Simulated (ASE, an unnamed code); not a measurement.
## Antifluorite-type Na2S, size series (1488 atoms): cost and accuracy of settings

Aim: see how far forces, energy, pressure and gap of antifluorite-type Na2S, size series (1488 atoms) move when the settings change, and what each change costs.

Calculated with the unnamed code; Kohn-Sham DFT, PBE, PAW (set soft_2), localised support functions (medium).

Most raw output is cut from this account.

### Step 1. Set-up

The cell holds 1488 atoms: 496 S and 992 Na. Its edges and angles: a = 13.080 Å, b = 13.080 Å, c = 202.740 Å, α = 90.0°, β = 90.0°, γ = 90.0°. It derives from Na2S (fluorite-type), repeated 2×2×31. Antifluorite-type Na2S (a = 6.54 Å), 2 x 2 x 31 conventional cells; every coordinate displaced by a Gaussian of 0.03 Å.

Before any run, some limits are plain. Sampling is at Γ alone, for a cell whose shortest periodic width is 13 Å.

### Step 2. Support functions medium

This cell is solved in support functions at the level medium, which serves as the reference here; no plane-wave run stands beside it.

Contents of input.yaml:

```yaml
crystal:
  lattice:
    - [13.08, 0.0, 0.0]
    - [0.0, 13.08, 0.0]
    - [0.0, 0.0, 202.74]
  atoms:
    - { symbol: S, position: [0.00351, 0.00317, 0.99986] }
    - { symbol: Na, position: [0.12425, 0.12701, 0.00801] }
    - { symbol: Na, position: [0.37367, 0.3742, 0.0241] }
    - { symbol: S, position: [0.00116, 0.25339, 0.01613] }
    - { symbol: Na, position: [0.12636, 0.37021, 0.0243] }
    - { symbol: Na, position: [0.3769, 0.12525, 0.00809] }
    - { symbol: S, position: [0.25504, 0.99919, 0.0162] }
    - { symbol: Na, position: [0.3777, 0.12219, 0.0241] }
    - { symbol: Na, position: [0.12238, 0.37448, 0.00801] }
    - { symbol: S, position: [0.25219, 0.254, 3.0e-05] }
    - { symbol: Na, position: [0.37557, 0.37577, 0.00821] }
    - { symbol: Na, position: [0.12228, 0.12811, 0.02431] }
    - { symbol: S, position: [0.99884, 0.00173, 0.03205] }
    - { symbol: Na, position: [0.12418, 0.12691, 0.04025] }
    - { symbol: Na, position: [0.37613, 0.3764, 0.05629] }
    - { symbol: S, position: [0.99932, 0.25362, 0.0482] }
    - { symbol: Na, position: [0.12475, 0.37659, 0.05637] }
    - { symbol: Na, position: [0.37628, 0.12955, 0.04036] }
    - { symbol: S, position: [0.25024, 0.99854, 0.04836] }
    - { symbol: Na, position: [0.37606, 0.12019, 0.05641] }
    - { symbol: Na, position: [0.12438, 0.37326, 0.03996] }
    - { symbol: S, position: [0.25272, 0.25262, 0.0322] }
    - { symbol: Na, position: [0.37557, 0.37558, 0.04044] }
    - { symbol: Na, position: [0.12508, 0.12589, 0.05647] }
    - { symbol: S, position: [0.99813, 0.99801, 0.06453] }
    - { symbol: Na, position: [0.12137, 0.12591, 0.07268] }
    - { symbol: Na, position: [0.3756, 0.37467, 0.08861] }
    - { symbol: S, position: [0.99645, 0.25293, 0.08076] }
    - { symbol: Na, position: [0.1221, 0.3698, 0.08883] }
    - { symbol: Na, position: [0.37591, 0.12786, 0.07252] }
    - { symbol: S, position: [0.25034, 0.99893, 0.08049] }
    - { symbol: Na, position: [0.3725, 0.12375, 0.08883] }
    [... 1450 atom lines left out ...]
    - { symbol: S, position: [0.74796, 0.50163, 0.98394] }
    - { symbol: Na, position: [0.87619, 0.62573, 0.99228] }
    - { symbol: Na, position: [0.62731, 0.87139, 0.97568] }
    - { symbol: S, position: [0.74776, 0.74842, 0.96797] }
    - { symbol: Na, position: [0.87793, 0.87788, 0.97561] }
    - { symbol: Na, position: [0.6226, 0.62463, 0.99178] }
kpoints:
  mp_grid: { grid: [1, 1, 1] }
hamiltonian:
  xc: pbe
scf:
  occupations: { method: gaussian, width: 0.05 }
  eigensolver: { kind: { support_functions: { accuracy: medium } } }
  max_iter: 150
output:
  forces: true
  stress: true
  populations: true
  dos:
    method: { smearing: { sigma: 0.1 } }
    de: 0.1
    projected: { site_lists: { Na: [Na], S: [S] } }
  eigenvalues: true
  write_density: true
  write_potential: true
  volumetric_format: npy
```

On the command line:

```
$ dft run input.yaml --threads 32 --pin off --max-ram 143360MiB --backend cuda --events-out ev --progress --plain --runs-dir out
```

Run time: 44 s. Hardware: 1 × NVIDIA GB200 with 32 threads of Arm Neoverse V2, shared host; peak memory 12 GiB; 2.5 min of CPU time.

That memory is the host's; the program planned up to 38.5 GiB on the GPU. Forces of this run were stored rounded, and per-atom blocks of the log weren't kept.

The program notes that the band table was not solved further than the SCF left it and it switched symmetry off.

Read from the output:

```
free energy                                      : -1923552.3509 eV
free energy per atom                             : -1292.7099 eV/atom
SCF cycles                                       : 11
pressure                                         : 0.4431 GPa
r.m.s. force component                           : 0.1077 eV/Å
longest force                                    : 0.5583 eV/Å
Fermi energy                                     : 3.293 eV
gap (highest filled to lowest empty level) : 2.203 eV
spilling of the projection                       : 0.003699
```

The r.m.s. force component of 0.11 eV/Å and the pressure of 0.44 GPa set the scale for the differences below.

### Step 3. Functional LDA

LDA has no gradient correction and tends to overbind.

This step: Kohn-Sham DFT, LDA, PAW (set soft_2), localised support functions (medium) (unnamed code).

Edit input.yaml of step 2 so:

```diff
@@ -10,3 +10,3 @@
 hamiltonian:
-  xc: pbe
+  xc: lda
 scf:
@@ -24,4 +24 @@
   eigenvalues: true
-  write_density: true
-  write_potential: true
-  volumetric_format: npy
```

Elapsed: 42 s, on 1 × NVIDIA GB200 with 32 threads; peak memory 12 GiB.

That memory is the host's; the program planned up to 39.2 GiB on the GPU.

Forces differ from the reference by 12 meV/Å r.m.s., 11 % of their size; the pressure by -2.5 GPa and the gap by -0.22 eV.

### Step 4. Own harder PAW set

The potentials are swapped, which tests an error that a higher cutoff doesn't remove. Both sets freeze the same number of core electrons.

This step: Kohn-Sham DFT, PBE, PAW (dft set), localised support functions (medium) (unnamed code).

Edit input.yaml of step 3 so:

```diff
@@ -10,3 +10,4 @@
 hamiltonian:
-  xc: lda
+  xc: pbe
+  pseudopotentials: { kind: paw, source: dft }
 scf:
```

Elapsed: 59 s, on 1 × NVIDIA GB200 with 32 threads; peak memory 28 GiB.

That memory is the host's; the program planned up to 79.2 GiB on the GPU.

Keys that differ from the reference: hamiltonian.pseudopotentials.kind = "paw" and hamiltonian.pseudopotentials.source = "dft".

Forces differ from the reference by 1.2 meV/Å r.m.s., 1.1 % of their size.

### Step 5. What each setting buys

Differences are against the support-function reference (Kohn-Sham DFT, PBE, PAW (set soft_2), localised support functions (medium)), whose r.m.s. force component is 0.108 eV/Å. Times are for 1 × NVIDIA GB200 with 32 threads of Arm Neoverse V2, shared host. The reference's time includes grids, which some other runs skip.

| run | Δ force, r.m.s. (meV/Å) | share of r.m.s. force (%) | Δ pressure (GPa) | Δ gap (eV) | cycles | time | host memory (GiB) | planned on the GPU (GiB) |
| --- | --- | --- | --- | --- | --- | --- | --- | --- |
| reference | - | - | - | - | 11 | 44 s | 12 | 38 |
| functional LDA | 12.1 | 11.2 | -2.46 | -0.224 | 11 | 42 s | 12 | 39 |
| own harder PAW set | 1.16 | 1.07 | 0.0138 | 3.0e-4 | 11 | 59 s | 28 | 79 |

### Step 6. The reference in detail

The comparisons rest on this run, so its electronic structure is set out here.

Length of the force by element:

| element | coordination | atoms | mean length of the force (eV/Å) | spread | least | most |
| --- | --- | --- | --- | --- | --- | --- |
| Na | all | 992 | 0.138 | 0.0599 | 0.0162 | 0.432 |
| S | all | 496 | 0.223 | 0.0962 | 0.0192 | 0.558 |

Löwdin charges by element (they lack the spilled electrons, 0.030 e an atom on average):

| element | coordination | atoms | mean charge (e) | spread | least | most |
| --- | --- | --- | --- | --- | --- | --- |
| Na | all | 992 | 0.635 | 8.0e-4 | 0.632 | 0.638 |
| S | all | 496 | -1.18 | 0.0021 | -1.19 | -1.18 |

Density of states as counts of states in windows of 1 eV (from the Fermi level), total and some projections:

| from (eV) | to (eV) | total | S p | Na s | S s |
| --- | --- | --- | --- | --- | --- |
| -18 | -12 | 0.0 | 0.0 | 0.0 | 0.0 |
| -12 | -11 | 884.4 | 0.1 | 98.0 | 782.3 |
| -11 | -10 | 107.8 | 0.0 | 6.2 | 101.0 |
| -10 | -4 | 0.0 | 0.0 | 0.0 | 0.0 |
| -4 | -3 | 27.0 | 19.5 | 7.3 | 0.1 |
| -3 | -2 | 1232.6 | 982.0 | 225.5 | 13.8 |
| -2 | -1 | 1714.8 | 1652.1 | 26.8 | 1.7 |
| -1 | 0 | 0.2 | 0.2 | 0.0 | 0.0 |
| 0 | 1 | 0.4 | 0.0 | 0.3 | 0.1 |
| 1 | 2 | 36.1 | 2.7 | 23.9 | 9.2 |
| 2 | 3 | 244.0 | 29.7 | 82.7 | 19.3 |

Between -26 and -18 eV lie 5946 more states.

The stored curve holds about 9912 of the 11904 electrons; the rest, give or take the few that broadening carries across the Fermi level, lie in deeper levels below its range.

Not all projections were asked for or kept, so they needn't add up to the total.

The levels nearest the highest filled one (over half full), pooled over k-points and spins:

| level less the highest filled one (eV) | occupation |
| --- | --- |
| -0.0485 | 2 |
| -0.0255 | 2 |
| -0.0192 | 2 |
| -0.0081 | 2 |
| -0.0033 | 2 |
| 0 | 2 |
| 2.20 | 0 |
| 2.29 | 0 |
| 2.34 | 0 |
| 2.37 | 0 |
| 2.41 | 0 |
| 2.45 | 0 |

Mean Löwdin charges: Na +0.64, S -1.18 e (they miss 0.37 % of the electrons, so they add up to more than the cell's charge). The largest share in the top eV of filled states is S p (98 % of the projected weight), and in the lowest eV of empty states Na s (66 % of the projected weight).

### Step 7. Local order

These statistics describe the geometry on which the runs were made.

Density 1.85 g/cm³, 23.31 Å³ an atom.

Pair distribution functions g(r), in bins of 0.2 Å:

| r (Å) | total | Na-Na | Na-S | S-S |
| --- | --- | --- | --- | --- |
| 2.70 | 1.47 | 0.00 | 3.30 | 0.00 |
| 2.90 | 4.70 | 0.00 | 10.59 | 0.00 |
| 3.10 | 0.17 | 0.37 | 0.00 | 0.00 |
| 3.30 | 3.30 | 7.43 | 0.00 | 0.00 |
| 3.50 | 0.00 | 0.00 | 0.00 | 0.00 |
| 3.70 | 0.00 | 0.00 | 0.00 | 0.00 |
| 3.90 | 0.00 | 0.00 | 0.00 | 0.00 |
| 4.10 | 0.00 | 0.00 | 0.00 | 0.00 |
| 4.30 | 0.00 | 0.00 | 0.00 | 0.00 |
| 4.50 | 1.49 | 2.23 | 0.00 | 4.48 |
| 4.70 | 3.71 | 5.60 | 0.00 | 11.15 |
| 4.90 | 0.00 | 0.00 | 0.00 | 0.00 |
| 5.10 | 0.00 | 0.00 | 0.00 | 0.00 |
| 5.30 | 1.52 | 0.00 | 3.42 | 0.00 |
| 5.50 | 3.64 | 0.26 | 7.94 | 0.00 |
| 5.70 | 1.43 | 3.21 | 0.00 | 0.00 |
| 5.90 | 0.00 | 0.01 | 0.00 | 0.00 |
| 6.10 | 0.00 | 0.00 | 0.00 | 0.00 |
| 6.30 | 0.00 | 0.00 | 0.00 | 0.01 |
| 6.50 | 1.20 | 1.81 | 0.00 | 3.58 |
| 6.70 | 0.10 | 0.14 | 0.00 | 0.31 |
| 6.90 | 0.00 | 0.00 | 0.01 | 0.00 |
| 7.10 | 2.81 | 0.02 | 6.29 | 0.00 |
| 7.30 | 2.83 | 6.11 | 0.27 | 0.00 |
| 7.50 | 0.05 | 0.12 | 0.00 | 0.00 |
| 7.70 | 0.00 | 0.00 | 0.00 | 0.00 |
| 7.90 | 1.43 | 2.15 | 0.00 | 4.26 |

Bonds by pair of elements; cutoffs follow the first minimum of g(r), held within bounds set by covalent radii, and pairs that aren't listed don't count as bonded:

| pair A-B | cutoff (Å) | bonds | mean length (Å) | spread (Å) | shortest (Å) | B about A | A about B |
| --- | --- | --- | --- | --- | --- | --- | --- |
| Na-S | 3.33 | 3968 | 2.83 | 0.043 | 2.68 | 4 | 8 |

How many atoms have how many bonded neighbours:

| element | mean | 4 | 8 |
| --- | --- | --- | --- |
| Na | 4 | 992 | 0 |
| S | 8 | 0 | 496 |

For some of the pairs, g(r) has its first main peak near 3.27 Å (Na-Na), 2.83 Å (Na-S) and 4.62 Å (S-S). With the cutoffs above, all Na atoms have 4 and all S atoms have 8 bonded neighbours.

Local excerpt of 10 atoms (numbers count through the whole input) about S565, which bears the longest force; x, y, z are measured from there.

| atom | x | y | z | distance (Å) | bonds | Löwdin charge (e) | Fx | Fy | Fz (eV/Å) |
| --- | --- | --- | --- | --- | --- | --- | --- | --- | --- |
| S565 | 0.00 | 0.00 | 0.00 | 0.00 | 8 | -1.19 | -0.452 | 0.054 | -0.323 |
| Na201 | 1.52 | -1.59 | 1.53 | 2.68 | 4 | 0.64 | 0.179 | -0.201 | 0.156 |
| Na566 | 1.52 | 1.62 | 1.56 | 2.71 | 4 | 0.64 | 0.232 | 0.114 | 0.104 |
| Na564 | 1.54 | 1.61 | -1.66 | 2.78 | 4 | 0.63 | 0.151 | 0.053 | -0.099 |
| Na947 | -1.70 | -1.63 | 1.53 | 2.81 | 4 | 0.63 | -0.084 | 0.042 | 0.144 |
| Na185 | 1.55 | -1.66 | -1.74 | 2.86 | 4 | 0.63 | 0.054 | -0.020 | 0.080 |
| Na927 | -1.73 | -1.54 | -1.69 | 2.87 | 4 | 0.63 | 0.036 | -0.209 | -0.012 |
| Na1304 | -1.68 | 1.63 | -1.69 | 2.89 | 4 | 0.63 | -0.076 | 0.001 | -0.044 |
| Na1314 | -1.71 | 1.72 | 1.58 | 2.89 | 4 | 0.63 | -0.089 | -0.183 | -0.007 |
| S571 | 3.21 | -0.04 | 3.17 | 4.51 | 8 | -1.18 | -0.096 | 0.191 | 0.235 |

The column of bonds counts only the pairs Na-S within 3.33 Å; other neighbours, such as metal atoms beside each other in a compound, aren't counted, and periodic images can show an atom twice.

### Step 8. What came out

```
free energy per atom                             : -1292.7099 eV/atom
density                                          : 1.853 g/cm³
pressure                                         : 0.4431 GPa
r.m.s. force component                           : 0.1077 eV/Å
gap (highest filled to lowest empty level) : 2.203 eV
wall time of the 3 DFT runs                      : 2.4 min
```

In words: Changes of model move the forces as follows: own harder PAW set (1.1 %) and functional LDA (11 %). No finished run tests a denser k-mesh on its own, so convergence there is open.

Between filled and empty levels lie 2.20 eV at Γ alone; the mesh holds the band edges only if they fold onto it, so the gap at this level can be narrower or closed, while semilocal functionals tend to narrow gaps against experiment. With the cutoffs above, all Na atoms have 4 and all S atoms have 8 bonded neighbours.

Caveats: The geometry was built by rule, was displaced at random and isn't relaxed at this level: its force components are 0.11 eV/Å r.m.s.

[Logs are printed without paths, hosts, clocks, repeated set-up lines and the standing remarks that a program may print on its own settings, such as how far it seeks lower states.]

[Hosts, paths, dates, database ids (printed as entryN), source tags and the programs' standing remarks are cut or masked in the printed files.]
